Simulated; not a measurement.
## Simulated STM of Ag(110)-(1x2)-Si surface alloy

Wanted: filled- and empty-state images of Ag(110)-(1x2)-Si surface alloy.

Calculated with an electronic-structure code; plane-wave DFT, PBE-D3(BJ), built-in PAW, in the first sound run; inputs show where later runs differ.

## 1. The structure

The cell holds 10 atoms: 9 Ag and 1 Si. Cell: a = 8.180 Å, b = 2.892 Å, c = 23.084 Å, α = 90.0°, β = 90.0°, γ = 90.0°. Vacuum lies along c.

## 2. Relaxation

The structure is relaxed first, because levels and dipoles at a surface follow the positions of the outer atoms.

The input, input.yaml:

```yaml
crystal:
  lattice:
    - [8.18, 0.0, 0.0]
    - [0.0, 2.8920667351, 0.0]
    - [0.0, 0.0, 23.0841334701]
  atoms:
    - { symbol: Ag, position: [0.0, 0.0, 0.3682182834] }
    - { symbol: Ag, position: [0.5, 0.0, 0.3682182834] }
    - { symbol: Ag, position: [0.25, 0.5, 0.4308601568] }
    - { symbol: Ag, position: [0.75, 0.5, 0.4308601568] }
    - { symbol: Ag, position: [0.0, 0.0, 0.4935020303] }
    - { symbol: Ag, position: [0.5, 0.0, 0.4935020303] }
    - { symbol: Ag, position: [0.25, 0.5, 0.5561439037] }
    - { symbol: Ag, position: [0.75, 0.5, 0.5561439037] }
    - { symbol: Ag, position: [0.0, 0.0, 0.6187857772] }
    - { symbol: Si, position: [0.5, 0.0, 0.6317817166] }
kpoints:
  mp_grid: { grid: [4, 10, 1] }
hamiltonian:
  xc: pbe
  dispersion: d3bj
scf:
  occupations: { method: fermi_dirac, width: 0.1 }
  convergence: { dr2_threshold: 1.0e-08 }
efield:
  axis: 3
  dipole_correction: true
  ramp_position: 0.97
  ramp_width: 0.06
relax:
  f_tol: 0.015
  max_steps: 90
  constraints: [{ sites: [0, 1, 2, 3] }]
output:
  write_potential: true
  write_density: true
  volumetric_format: npy
```

Run with:

```sh
> dft run input.yaml --threads 4 --pin off --max-ram 6144MiB --backend cpu --events-out ev --progress --plain --runs-dir out
```

Then come: images and spectra; A changed input; varying the input. Settings of the main run: cutoff 420 eV, 8×20×1 k-mesh, Fermi-Dirac occupations, smearing width 0.05 eV, surface Ag(110)-(1x2)-Si surface alloy, biases (-0.3, -1, -2, 0.3, 1, 2) V, heights (2.5, 4) Å.

**Question.** What will these runs give for the filled states, sample bias -0.3 V, setpoint the mean density at 4 Å?

An odd count of 175 valence electrons without spin polarisation leaves states at the Fermi level. The bright spots lie over Si or, by bias and height, over Ag in the filled states and over Si or, by bias and height, over Ag in the empty states, with corrugations from 0.34 to 1.3 Å. Between 3 and 5 Å the density falls as exp(−2κz) with κ from 0.97 to 1.23 Å⁻¹, so the current drops by a factor of 6.9 to 12 per ångström.

- work function: 4.32 eV
- filled states, sample bias -0.3 V, setpoint the mean density at 2.5 Å: corrugation 0.66 Å, highest over Si
- filled states, sample bias -0.3 V, setpoint the mean density at 4 Å: corrugation 0.34 Å, highest over Si
- filled states, sample bias -1 V, setpoint the mean density at 2.5 Å: corrugation 0.70 Å, highest over Ag
- filled states, sample bias -1 V, setpoint the mean density at 4 Å: corrugation 0.39 Å, highest over Ag
- filled states, sample bias -2 V, setpoint the mean density at 2.5 Å: corrugation 0.62 Å, highest over Ag
- filled states, sample bias -2 V, setpoint the mean density at 4 Å: corrugation 0.37 Å, highest over Ag
- empty states, sample bias +0.3 V, setpoint the mean density at 2.5 Å: corrugation 0.82 Å, highest over Si
- empty states, sample bias +0.3 V, setpoint the mean density at 4 Å: corrugation 0.36 Å, highest over Si
- empty states, sample bias +1 V, setpoint the mean density at 2.5 Å: corrugation 0.85 Å, highest over Ag
- empty states, sample bias +1 V, setpoint the mean density at 4 Å: corrugation 0.49 Å, highest over Ag
- empty states, sample bias +2 V, setpoint the mean density at 2.5 Å: corrugation 1.3 Å, highest over Ag
- empty states, sample bias +2 V, setpoint the mean density at 4 Å: corrugation 0.99 Å, highest over Ag

The Tersoff-Hamann model takes an s-wave tip and leaves out forces between tip and sample. Images nearer than 3 Å are at the edge of what it can describe. The in-plane cell was held at the value typed in, not relaxed. Spin-orbit coupling is left out, which matters for the bands of elements this heavy.

Measured cost of this study's runs, whether or not they are used above (PBE-D3(BJ), SiAg9, 10 atoms, cutoff 420 eV), all on 4 threads of Intel Xeon Platinum 8259CL at 2.50GHz (Skylake/Cascade Lake), shared host:

| run | k-mesh | wall time |
| --- | --- | --- |
| relaxation of atoms | 4×10×1 | 3.5 min |
| SCF and DOS | 8×20×1 | 1.9 min |
| SCF (altered settings) | 2×5×1 | 12 s |
| SCF (altered settings) | 8×20×1 | 1.8 min |

[Logs are printed without paths, hosts, clocks, repeated set-up lines and the standing remarks that a program may print on its own settings, such as how far it seeks lower states.]

[Hosts, paths, dates, database ids (printed as entryN), source tags and the programs' standing remarks are cut or masked in the printed files.]
